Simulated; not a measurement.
# Scatterers in a linear C chain

Aim: how strongly do single defects scatter electrons in this chain?

Calculated with an electronic-structure code; DFT PBEsol, plane waves, PAW; relaxation of a chain's period, in the first sound run; inputs show where later runs differ.

## Step 1: Set-up

The cell holds 1 atom: 1 C. Its edges and angles: a = 7.500 Å, b = 7.500 Å, c = 1.414 Å, α = 90.0°, β = 90.0°, γ = 90.0°. Vacuum lies along a and b. The structure's axis is c.

Structure file:

```cif
data_structure
_symmetry_space_group_name_H-M 'P 1'
_symmetry_Int_Tables_number 1
_cell_length_a 7.5000
_cell_length_b 7.5000
_cell_length_c 1.4136
_cell_angle_alpha 90.000
_cell_angle_beta 90.000
_cell_angle_gamma 90.000
_cell_volume 79.52
loop_
_atom_site_label
_atom_site_type_symbol
_atom_site_fract_x
_atom_site_fract_y
_atom_site_fract_z
_atom_site_occupancy
C1 C 0.50000 0.50000 0.00000 1
```

## Step 2: Relaxing the period

Band widths follow the bond lengths, so the chain is relaxed first. The atoms and the third cell vector are free; the box across stays fixed as vacuum. Moments are seeded so that a magnetic state can form if it lies lower. A Fermi-Dirac smearing is set since the result may be a metal. The pressure printed is a third of the stress's trace over the whole box, vacuum included; only the stress along the axis is relaxed.

Input file input.yaml:

```yaml
crystal:
  lattice:
    - [7.5, 0.0, 0.0]
    - [0.0, 7.5, 0.0]
    - [0.0, 0.0, 1.4136]
  atoms:
    - { symbol: C, position: [0.5, 0.5, 0.0], spin: 0.3 }
magnetization:
  spin_polarized: true
kpoints:
  mp_grid: { grid: [1, 1, 57] }
scf:
  occupations: { method: fermi_dirac, width: 0.05 }
hamiltonian:
  xc: pbesol
relax:
  cell: { fix: [a, b, alpha, beta, gamma] }
  max_steps: 60
```

Started as:

```bash
> dft run input.yaml --threads 4 --pin off --max-ram 8192MiB --backend cpu --events-out ev --progress --plain --runs-dir out
```

Numbers of over 12 decimals in the logs are rounded to 6 here.

The program printed:

```text
Engine: dft, aarch64-unknown-linux-gnu
Pseudopotentials: kind: paw
Pseudopotential: C, paw, valence charge 4, recommended cutoff 420 eV (normal), C.paw
Functional definition: PBEsol
  exchange = pbesol_x
  correlation = pbesol_c
Crystal: 1 atoms, lattice volume = 79.515 Å³
Basis set: ecut = 420 eV, 1581 PW (Γ), exchange–correlation on 108×108×20 points (8 copies of the dense FFT grid, shifted against one another)
Bands: 7, of which v1, the nominal top of the filled ones, is band 2 counted from 1 (1 counted from 0)
Symmetry: 16 space group operations
Space group: P4/mmm (ITA 123), of the structure as read, at distance tolerance 4.3e-5 Å
Magnetic group: BNS 123.339 (UNI 999), of the structure as read, at distance tolerance 4.3e-5 Å
k-points: 29 of 57
Non-local potential: C, projectors of the file, l = 0: 2, l = 1: 2, l = 2: 1
PAW form: soft (Blöchl's): semilocal exchange-correlation on the pseudo side does not see the compensation charge
PAW frozen core: C, regenerated for the run's functional, and the local potential with it (the file was generated under x = pbe(κ = 0.804, μ = 0.219515), c = pbe(β = 0.066725))
PAW one-centre angular grid: C, 110 points (default); XC on 64 Gauss nodes
Initial density: superposition of atomic densities (neutral atoms: chi_scale 0, normalization atom)
Starting moments: Σ|m| = 0.3 μB on 1 of 1 site
Initial wavefunctions: pseudopotential atomic-orbital guess
Functional: x = pbesol(κ = 0.804, μ = 0.123457), c = pbesol(β = 0.046)
SCF iter   1: F=—  HF=-245.303967 eV  |F-HF|=—  |Δ(HF+E_count)|=         —  Δρ=1.98e-2 (↑1.34e-2 ↓1.98e-2)  dr2=7.07e-1  dr2_m=2.92e-2  M=0.042 μB ∫|m|=0.043 μB  β_m=0.30  ethr=3.10e-3  ⟨swp⟩=6.2  Hψ=3245  notcnv=0
preconditioner: auto → none  [insulator: Δε(μ)=0.439 eV  Ē_g=16.342 eV  σ=0.050 eV  W_gap=0.55  n_scr=8 (ndim 8)  ℏωp=7.3 eV  f_vac=0.680  D(μ)=0.41/eV (n_scr^D=4)  ε∞_Penn≈1.2]
SCF iter   2: F=—  HF=-245.113319 eV  |F-HF|=—  |Δ(HF+E_count)|=   1.91e-1  Δρ=1.21e-2 (↑8.38e-3 ↓1.21e-2)  dr2=2.08e-1  dr2_m=1.57e-2  M=0.036 μB ∫|m|=0.037 μB  β_m=0.30  ethr=3.10e-3  ⟨swp⟩=3.0  Hψ=1189  notcnv=0  defer=28
SCF iter   3: F=—  HF=-245.048879 eV  |F-HF|=—  |Δ(HF+E_count)|=   6.44e-2  Δρ=4.50e-3 (↑4.50e-3 ↓3.71e-3)  dr2=7.75e-3  dr2_m=7.97e-3  M=0.034 μB ∫|m|=0.035 μB  β_m=0.30  ethr=3.10e-3  ⟨swp⟩=2.1  Hψ=725  notcnv=0  defer=28
SCF iter   4: F=—  HF=-245.051986 eV  |F-HF|=—  |Δ(HF+E_count)|=   3.11e-3  Δρ=2.56e-3 (↑2.19e-3 ↓2.56e-3)  dr2=3.38e-4  dr2_m=4.06e-3  M=0.032 μB ∫|m|=0.033 μB  β_m=0.30  ethr=1.94e-4  ⟨swp⟩=2.7  Hψ=701  notcnv=0  defer=42
SCF iter   5: F=—  HF=-245.053623 eV  |F-HF|=—  |Δ(HF+E_count)|=   1.64e-3  Δρ=1.75e-3 (↑1.75e-3 ↓1.73e-3)  dr2=5.65e-6  dr2_m=2.20e-3  M=0.030 μB ∫|m|=0.030 μB  β_m=0.30  ethr=8.45e-6  ⟨swp⟩=2.5  Hψ=585  notcnv=0  defer=42
SCF iter   6: F=—  HF=-245.054572 eV  |F-HF|=—  |Δ(HF+E_count)|=   9.48e-4  Δρ=1.31e-3 (↑1.30e-3 ↓1.31e-3)  dr2=4.98e-7  dr2_m=1.24e-3  M=0.026 μB ∫|m|=0.026 μB  β_m=0.30  ethr=1.41e-7  ⟨swp⟩=2.1  Hψ=721  notcnv=0  defer=40
SCF iter   7: F=—  HF=-245.055103 eV  |F-HF|=—  |Δ(HF+E_count)|=   5.31e-4  Δρ=1.01e-3 (↑1.01e-3 ↓1.00e-3)  dr2=1.70e-9  dr2_m=7.36e-4  M=0.023 μB ∫|m|=0.023 μB  β_m=0.30  ethr=1.25e-8  ⟨swp⟩=2.5  Hψ=540  notcnv=0  defer=40
Mixer restart at iter 7: flushing history
spin-set hold released at iteration 7 (site moments contracting): the magnetisation degrees of freedom join the quasi-Newton model from the next iteration; the mixer history was flushed
SCF iter   8: F=—  HF=-245.055421 eV  |F-HF|=—  |Δ(HF+E_count)|=   3.18e-4  Δρ=7.88e-4 (↑7.88e-4 ↓7.88e-4)  dr2=9.09e-10  dr2_m=4.52e-4  M=0.020 μB ∫|m|=0.020 μB  β_m=0.60  ethr=4.24e-11  ⟨swp⟩=3.7  Hψ=692  notcnv=0  defer=40
SCF iter   9: F=—  HF=-245.055976 eV  |F-HF|=—  |Δ(HF+E_count)|=   5.55e-4  Δρ=1.75e-4 (↑1.75e-4 ↓1.75e-4)  dr2=2.99e-11  dr2_m=2.22e-5  M=0.006 μB ∫|m|=0.006 μB  β_m=0.82  ethr=2.27e-11  ⟨swp⟩=4.1  Hψ=740  notcnv=0  defer=41
SCF iter  10: F=—  HF=-245.056013 eV  |F-HF|=—  |Δ(HF+E_count)|=   3.71e-5  Δρ=2.95e-5 (↑2.95e-5 ↓2.95e-5)  dr2=1.21e-11  dr2_m=6.34e-7  M=0.001 μB ∫|m|=0.001 μB  β_m=0.91  ethr=1.00e-12  ⟨swp⟩=4.8  Hψ=804  notcnv=0  defer=41
SCF iter  11: F=—  HF=-245.056014 eV  |F-HF|=—  |Δ(HF+E_count)|=   8.63e-7  Δρ=2.95e-6 (↑2.95e-6 ↓2.88e-6)  dr2=8.92e-12  dr2_m=6.19e-9  M=-0.000 μB ∫|m|=0.000 μB  β_m=0.96  ethr=1.00e-12  ⟨swp⟩=4.2  Hψ=936  notcnv=0
SCF iter  12: F=—  HF=-245.056014 eV  |F-HF|=—  |Δ(HF+E_count)|=   8.58e-9  Δρ=3.71e-7 (↑3.71e-7 ↓3.22e-7)  dr2=7.73e-12  dr2_m=8.67e-11  M=0.000 μB ∫|m|=0.000 μB  β_m=0.87  ethr=1.00e-12  ⟨swp⟩=3.0  Hψ=798  notcnv=0
SCF iter  13: F=-245.056014 eV  HF=-245.056014 eV  |F-HF|=1.05e-12  |Δ(HF+E_count)|=  1.61e-10  Δρ=6.66e-8 (↑4.61e-8 ↓6.66e-8)  dr2=1.47e-12  dr2_m=2.14e-12  M=0.000 μB ∫|m|=0.000 μB  ethr=1.00e-12  ⟨swp⟩=2.0  Hψ=680  notcnv=0
WARN: the starting moments were not kept: the SCF closed with an absolute magnetisation of 2.0e-6 μB, where they sum to 0.3 μB in size (1 site). That is at most 0.1 of that sum. Measured as dr2_m measures the in/out step, that magnetisation stands 2.1e-12 eV from none, at or under the dr2_threshold of 1.0e-7 eV: it is no larger than a step whose dr2_m would equal this threshold. The system may hold no moment; this SC [...]
SCF 1 converged in 13 iterations: F = -245.056014 eV  dr2 = 1.47e-12
  greatest PAW one-centre occupation: 0.627 electrons in one spin orbital (limit 2), on the C atom at site 0 (counted from 0), in its partial waves of l = 0
relax step   1: F+E_penalty+E_count = -245.05601353 eV  Δ(F+E_penalty+E_count) = +0.000e0 eV  max|allowed force component| = 0.000e0 eV/Å  Δτ_max = 0.0000 Å  P = -6.720 GPa  Ω = 79.515 Å³  fix = [a, b, alpha, beta, gamma]  reactions: a +0.017, b +0.017 GPa  (13 SCF iters, dr2 threshold 1.00e-7 eV, accepted)
Crystal: 1 atoms, lattice volume = 75.639 Å³
Basis set: ecut = 420 eV, 1501 PW (Γ), exchange–correlation on 108×108×20 points (8 copies of the dense FFT grid, shifted against one another)
Initial density: handed on by an earlier stage of this run
Starting moments: Σ|m| = 0.3 μB on 1 of 1 site; this step starts from the density that it was given
Initial wavefunctions: those handed on with the density
iter 1 solved again at ethr=1.73e-3 eV; its pass at ethr=3.10e-3 eV (dr2=6.94e-2 eV) is discarded
SCF iter   1: F=—  HF=-245.479982 eV  |F-HF|=—  |Δ(HF+E_count)|=         —  Δρ=4.93e-3 (↑4.48e-3 ↓4.93e-3)  dr2=7.05e-2  dr2_m=8.19e-5  M=0.005 μB ∫|m|=0.005 μB  β_m=0.30  ethr=1.73e-3  ⟨swp⟩=1.0  Hψ=4200  notcnv=0
[...]
iter 6 did not close the SCF: its close was put off for a magnetic moment that had not settled (scf_convergence_deferred on its scf_iter line)
SCF iter   6: F=-245.587256 eV  HF=-245.587256 eV  |F-HF|=1.24e-8  |Δ(HF+E_count)|=   4.44e-7  Δρ=4.84e-6 (↑4.84e-6 ↓4.68e-6)  dr2=1.13e-9  dr2_m=1.43e-8  M=0.000 μB ∫|m|=0.000 μB  β_m=0.96  ethr=2.60e-10  ⟨swp⟩=3.9  Hψ=922  notcnv=0
iter 7 did not close the SCF: its close was put off for a magnetic moment that had not settled (scf_convergence_deferred on its scf_iter line)
SCF iter   7: F=-245.587256 eV  HF=-245.587256 eV  |F-HF|=1.90e-11  |Δ(HF+E_count)|=   2.43e-8  Δρ=2.29e-7 (↑2.22e-7 ↓2.29e-7)  dr2=5.69e-11  dr2_m=1.29e-11  M=-0.000 μB ∫|m|=0.000 μB  β_m=0.95  ethr=2.82e-11  ⟨swp⟩=1.3  Hψ=1150  notcnv=0
SCF iter   8: F=-245.587256 eV  HF=-245.587256 eV  |F-HF|=5.68e-14  |Δ(HF+E_count)|=  1.34e-12  Δρ=1.69e-8 (↑1.66e-8 ↓1.69e-8)  dr2=1.53e-13  dr2_m=1.57e-13  M=0.000 μB ∫|m|=0.000 μB  ethr=1.42e-12  ⟨swp⟩=1.0  Hψ=1050  notcnv=0
the starting moments were not kept: the SCF closed with an absolute magnetisation of 1.6e-7 μB, where they sum to 0.3 μB in size (1 site). That is at most 0.1 of that sum. Measured as dr2_m measures the in/out step, that magnetisation stands 1.8e-14 eV from none, at or under the dr2_threshold of 1.0e-7 eV: it is no larger than a step whose dr2_m would equal this threshold.
SCF 3 converged in 8 iterations: F = -245.587256 eV  dr2 = 1.53e-13
  greatest PAW one-centre occupation: 0.696 electrons in one spin orbital (limit 2), on the C atom at site 0 (counted from 0), in its partial waves of l = 0
relax step   3: F+E_penalty+E_count = -245.58725585 eV  Δ(F+E_penalty+E_count) = -1.375e-1 eV  max|allowed force component| = 0.000e0 eV/Å  Δτ_max = 0.0000 Å  P = +0.428 GPa  Ω = 71.762 Å³  energy of the carried Pulay correction = +2.367e-3 eV  fix = [a, b, alpha, beta, gamma]  reactions: a +0.032, b +0.032 GPa  (8 SCF iters, dr2 threshold 1.00e-7 eV, accepted)
[...]
relax step   4: F+E_penalty+E_count = -245.58832128 eV  Δ(F+E_penalty+E_count) = -1.065e-3 eV  max|allowed force component| = 0.000e0 eV/Å  Δτ_max = 0.0000 Å  P = +0.010 GPa  Ω = 72.081 Å³  energy of the carried Pulay correction = +2.263e-3 eV  fix = [a, b, alpha, beta, gamma]  reactions: a +0.032, b +0.032 GPa  (7 SCF iters, dr2 threshold 1.00e-7 eV, accepted)
[...]
relax step   5: F+E_penalty+E_count = -245.58694512 eV  Δ(F+E_penalty+E_count) = +1.376e-3 eV  max|allowed force component| = 0.000e0 eV/Å  Δτ_max = 0.0000 Å  P = -0.014 GPa  Ω = 72.081 Å³  fix = [a, b, alpha, beta, gamma]  reactions: a +0.012, b +0.012 GPa  stress off target by 6.72e-2 GPa on what of the cell is left free  SCF on the basis re-selected at this cell (its energy is not comparable with the rows above)  (5 SCF iters)
[...]
relax step   6: F+E_penalty+E_count = -245.58695515 eV  Δ(F+E_penalty+E_count) = -1.003e-5 eV  max|allowed force component| = 0.000e0 eV/Å  Δτ_max = 0.0000 Å  P = +0.008 GPa  Ω = 72.064 Å³  energy of the carried Pulay correction = +6.409e-6 eV  fix = [a, b, alpha, beta, gamma]  reactions: a +0.012, b +0.012 GPa  (6 SCF iters, dr2 threshold 1.13e-8 eV, accepted)
iter 1 solved again at ethr=6.42e-8 eV; its pass at ethr=3.10e-3 eV (dr2=2.57e-6 eV) is discarded
SCF iter   1: F=—  HF=-245.586953 eV  |F-HF|=—  |Δ(HF+E_count)|=         —  Δρ=2.77e-7 (↑2.75e-7 ↓2.77e-7)  dr2=1.82e-11  dr2_m=5.66e-14  M=0.000 μB ∫|m|=0.000 μB  β_m=0.30  ethr=6.42e-8  ⟨swp⟩=3.3  Hψ=4457  notcnv=0
eigensolver tolerance schedule: the retry pair's looser diagonalisation over-reported the residual by 140827.66 of it (diagonalisation noise at an unbounded share of the residual, at the tolerance the schedule requests for it); recorded, not acted on — ethr = c·dr2/N_el stays at c = 1.0e-1
preconditioner: auto → none  [insulator: Δε(μ)=0.744 eV  Ē_g=19.241 eV  σ=0.050 eV  W_gap=0.75  n_scr=12 (ndim 8)  ℏωp=8.7 eV  f_vac=0.734  D(μ)=0.53/eV (n_scr^D=4)  ε∞_Penn≈1.2]
SCF iter   2: F=—  HF=-245.586953 eV  |F-HF|=—  |Δ(HF+E_count)|=   5.31e-7  Δρ=1.87e-7 (↑1.86e-7 ↓1.87e-7)  dr2=7.88e-12  dr2_m=7.57e-14  M=0.000 μB ∫|m|=0.000 μB  β_m=0.52  ethr=1.00e-12  ⟨swp⟩=3.6  Hψ=1526  notcnv=0
SCF iter   3: F=-245.586953 eV  HF=-245.586953 eV  |F-HF|=5.66e-12  |Δ(HF+E_count)|=  5.64e-11  Δρ=5.34e-8 (↑5.09e-8 ↓5.34e-8)  dr2=7.96e-13  dr2_m=2.31e-14  M=0.000 μB ∫|m|=0.000 μB  ethr=1.00e-12  ⟨swp⟩=3.6  Hψ=1275  notcnv=0
the starting moments were not kept: the SCF closed with an absolute magnetisation of 1.9e-7 μB, where they sum to 0.3 μB in size (1 site). That is at most 0.1 of that sum. Measured as dr2_m measures the in/out step, that magnetisation stands 2.2e-14 eV from none, at or under the dr2_threshold of 1.0e-11 eV: it is no larger than a step whose dr2_m would equal this threshold.
SCF 7 converged in 3 iterations: F = -245.586953 eV  dr2 = 7.96e-13
relax step   7: F+E_penalty+E_count = -245.58695265 eV  Δ(F+E_penalty+E_count) = +2.508e-6 eV  max|allowed force component| = 0.000e0 eV/Å  Δτ_max = 0.0000 Å  P = +0.008 GPa  Ω = 72.064 Å³  fix = [a, b, alpha, beta, gamma]  reactions: a +0.012, b +0.012 GPa  stress off target by 8.50e-4 GPa on what of the cell is left free  SCF on the basis re-selected at this cell (its energy is not comparable with the rows above)  (3 SCF iters)
basis re-selected at this cell: Δ(F+E_penalty+E_count) = +2.508e-6 eV, ΔP = +0.000 GPa vs the last step (what re-selecting the basis moved, of the pressure what is left beyond the Pulay correction that the steps carried, after the strain that the cell walked since its last selection, with what the two solves' SCF thresholds leave and, on support functions, any second-order correction that the steps lacked; it is no measure of the basis error at this ecutwfc). This SCF's stress stands 8.50e-4 GPa from its target on what of the cell is left free (relax.cell.stress_tol is 5.00e-2 GPa) and its largest allowed force component is 0.00e0 eV/Å (relax.f_tol is 1.00e-2 eV/Å): [rest of the remark cut]
SCF converged after 3 iterations
Magnetization: 0.0000 μB (2.0000 up, 2.0000 down)
Absolute magnetization: 0.0000 μB (∫|ρ↑−ρ↓|, with the PAW one-centre terms)
Spin contamination: 0.0000 ħ² per cell (⟨S²⟩ above its minimum at these occupations)
Per-site moments (μB) at R_I (Å): [(6.103317937363537e-8, 0.528466)]
Free energy (F): -245.586953 eV
Harris-Foulkes:  -245.586953 eV  (|F-HF|=5.66e-12)
Internal energy: -245.583006 eV  (E = F + TS)
E sigma→0 (E₀):  -245.584979 eV
Entropy (-TS):   -0.003946 eV (-3.946 meV/atom)
Fermi energy:    -3.962766 eV
--- Per-component energies (eV) ---
  E_band       = -48.283965
  E_kinetic    = 88.336036
  E_local      = -462.643658  (includes V_loc(G=0)·N_el)
  E_nonlocal   = 28.033517
  E_hartree    = 181.077481
  E_xc         = -46.126360
  E_vxc        = -57.143164  (∫ρ·V_xc dr)
  E_paw        = -95.550897  (= ΣΔE_a)
  E_vpaw       = -7.021660  (= ΣTr[D̂ρ^β])
  E_aug_tail   = 0.000009  (compensation charges beyond the density's cutoff)
  E_ewald      = 61.269765
  E_core_change = 0.021101  (= ΣΔE_core)
  E_smearing   = -0.003946  (= −TS)
  E_closure    = 0.000000  (closes the sum)
  Σ components = -245.586953   (vs F -245.586953, Δ=0.00e0)
--- Forces (eV/Å), atoms counted from 1 ---
  atom   1  C      0.00000000    -0.00000000     0.00000000
  max |Σ_I F_I| component: 7.89e-30 eV/Å
--- Stress (GPa, compression-positive) ---
        0.012172       0.000000       0.000000
        0.000000       0.012172       0.000000
        0.000000       0.000000      -0.000850
  P = ⅓ Tr σ = 0.0078 GPa (0.078 kbar)
--- Relaxed structure (5 steps of the walk, 5 accepted, 2 SCFs on fresh bases) ---
  F+E_penalty+E_count = -245.58695265 eV   max|allowed force component| = 0.000e0 eV/Å   (the final SCF, on the basis selected at the relaxed cell)
  cell:  # Å, volume = 72.0635 Å³
    - [7.5, 0.0, 0.0]
    - [0.0, 7.5, 0.0]
    - [0.0, 0.0, 1.281130]
  atoms:
    - { symbol: C, position: [0.5, 0.5, 0.0] }
```

The job ended after 5.3 s (4 threads of Arm Neoverse V2, shared host; peak memory 0.3 GiB).

The steps of the relaxation:

```tsv
step	energy less that of the first step (eV)	largest force component (eV/Å)	pressure (GPa)	volume (Å³)
1	0.0000	0.0000	-6.72	79.52
2	-0.3937	0.0000	-3.86	75.64
3	-0.5312	0.0000	0.43	71.76
4	-0.5323	0.0000	0.01	72.08
5*	-0.5309	0.0000	-0.01	72.08
6	-0.5309	0.0000	0.01	72.06
7*	-0.5309	0.0000	0.01	72.06
```

Relaxation steps marked * repeat the geometry before them on a plane-wave basis chosen anew for their cell, so energy and pressure can jump there.

```tsv
cell as run	before	after	change
c (Å)	1.414	1.281	-9.4 %
```

The relaxed structure:

```cif
data_structure
_symmetry_space_group_name_H-M 'P 1'
_symmetry_Int_Tables_number 1
_cell_length_a 7.5000
_cell_length_b 7.5000
_cell_length_c 1.2811
_cell_angle_alpha 90.000
_cell_angle_beta 90.000
_cell_angle_gamma 90.000
_cell_volume 72.06
loop_
_atom_site_label
_atom_site_type_symbol
_atom_site_fract_x
_atom_site_fract_y
_atom_site_fract_z
_atom_site_occupancy
C1 C 0.50000 0.50000 0.00000 1
```

Numbers from this step:

| Quantity | Value |
| --- | --- |
| energy at zero smearing | -245.5850 eV |
| cell length along the wire | 1.281 Å |

The cell's length comes to 1.281 Å with no moment.

## Step 3: The wire at its relaxed period

This step: DFT PBEsol, plane waves, PAW; channels and complex bands of a perfect chain.

At the relaxed period the Bloch states of the perfect chain are found at each energy: those that move forward count the open channels, and those that decay describe how a disturbance dies away inside the wire itself. An energy step of 0.035 eV is under the 0.039 eV that the program asks for its thermal average at 300 K.

input.yaml, the sections that differ from step 2:

```yaml
crystal:
  lattice:
    - [7.5, 0.0, 0.0]
    - [0.0, 7.5, 0.0]
    - [0.0, 0.0, 1.2811296275]
  atoms:
    - { symbol: C, position: [0.5, 0.5, 0.0] }
kpoints:
  mp_grid: { grid: [1, 1, 63] }
output:
  transmission:
    e_range: [-2, 2]
    de: 0.035
    kmesh: [1, 1]
    reduced_basis: true
    leads: [[0, 0]]
# scf, hamiltonian: as in step 2
# magnetization: removed
# relax: removed
```

The program printed:

```text
[...]
Crystal: 1 atoms, lattice volume = 72.064 Å³
Basis set: ecut = 420 eV, 1389 PW (Γ)
Bands: 6, of which v1, the nominal top of the filled ones, is band 2 counted from 1 (1 counted from 0)
Symmetry: 16 space group operations
[...]
k-points: 32 of 63
[...]
SCF iter   1: F=—  HF=-245.585114 eV  |F-HF|=—  |Δ(HF+E_count)|=         —  Δρ=3.01e-3  dr2=2.47e-3  ethr=1.77e-3  ⟨swp⟩=5.6  Hψ=1647  notcnv=0
[...]
SCF iter   6: F=-245.587383 eV  HF=-245.587383 eV  |F-HF|=8.67e-12  |Δ(HF+E_count)|=   1.93e-9  Δρ=1.44e-7  dr2=1.37e-11  ethr=4.26e-12  ⟨swp⟩=2.8  Hψ=761  notcnv=0
SCF 1 converged in 6 iterations: F = -245.587383 eV  dr2 = 1.37e-11
[...]
transmission: 2 of 12 steps passed
transmission: 4 of 12 steps passed
[...]
transmission: 12 of 12 steps passed
SCF converged after 6 iterations
Free energy (F): -245.587383 eV
[...]
Internal energy: -245.583812 eV  (E = F + TS)
E sigma→0 (E₀):  -245.585598 eV
Entropy (-TS):   -0.003571 eV (-3.571 meV/atom)
Fermi energy:    -3.723891 eV
[...]
--- Band table (eV; the first three rows and the last of 32) ---
[...]
--- Transmission ---
  basis      : 497 plane waves across, 2 finite elements along
  points     : 1, standing for a mesh of 1 x 1
  filling    : by the input's occupations and mesh, since the crystals that have channels conduct as metals do. If one of these is a semiconductor, that mesh has misplaced its level
  energies   : 115 from -2.000000 to 1.990000 eV about the Fermi level, 0.035000 eV apart; the leads are filled to 0.000000 eV, and channels, transmission and decay are at -0.005000 eV
  crystal 0  : C1, at the sites [0, 0], period 1.2811 Å: whole cells are its period
    offset         : up to 0.0000 Å between an atom of the period and one for which it stands
    filled         : 112.8 meV over the level at which it is neutral
    channels       : 2.000000e0 a spin
    conductance    : 2.7549e14 S/m² at 300 K; may be off by some 0.0 % by where its bands' edges are placed, 0.0 % from the distance to neutral
```

Wall time 4.1 s (4 threads); peak memory 0.33 GiB.

The column dr2 measures how far the density is from self-consistency, as an energy; F and HF (Harris–Foulkes) agree once it is small.

Numbers from this step:

| Quantity | Value |
| --- | --- |
| energy at zero smearing | -245.5856 eV |
| channels at the energy nearest the Fermi level, one spin | 2 |
| conductance of the lead as this run defines it | 2.000 G₀ |
| band gap | 0 eV |

The open channels of the lead, one spin stays at 2 for energy from -2 to 1.99 eV.

The slowest values at each energy, most degenerate partners merged, listed up to 1.5 1/Å. The Im kz of the slowest decaying states by energy, zero at the Fermi level:

```tsv
energy (eV)	decay 1 (Å⁻¹)	decay 2 (Å⁻¹)	decay 3 (Å⁻¹)	decay 4 (Å⁻¹)
-2.0000	0.877	1.28	1.48	-
-1.7550	0.879	1.26	1.45	-
-1.5100	0.881	1.23	1.43	1.48
-1.2650	0.882	1.20	1.41	1.46
-0.9850	0.882	1.17	1.38	1.43
-0.7400	0.881	1.14	1.36	1.41
-0.4950	0.880	1.11	1.34	1.39
-0.2500	0.878	1.08	1.31	1.37
-0.0050	0.876	1.05	1.29	1.34
0.2400	0.873	1.02	1.26	1.32
0.4850	0.869	0.987	1.24	1.29
0.7650	0.864	0.948	1.21	1.26
1.0100	0.859	0.912	1.18	1.24
1.2550	0.854	0.875	1.15	1.21
1.5000	0.836	0.848	1.12	1.18
1.7450	0.796	0.841	1.09	1.16
```

By hand: the program gives 2.7549 × 10^14 S/m² over the cell's cross-section of 56.25 Å² = 5.625 × 10^-19 m², so one cell conducts 1.550 × 10^-4 S. Divided by G0 = 2e²/h = 7.748 × 10^-5 S this is 2.00 G0, a resistance of 6.45 kΩ.

At the computed energy nearest the Fermi level there are 2 channels a spin, and the thermal average gives 2.00 G₀.

(Continued in part 2 of 4.)

[Logs are printed without paths, hosts, clocks, repeated set-up lines and the standing remarks that a program may print on its own settings, such as how far it seeks lower states.]

[Hosts, paths, dates, database ids (printed as entryN), source tags and the programs' standing remarks are cut or masked in the printed files.]
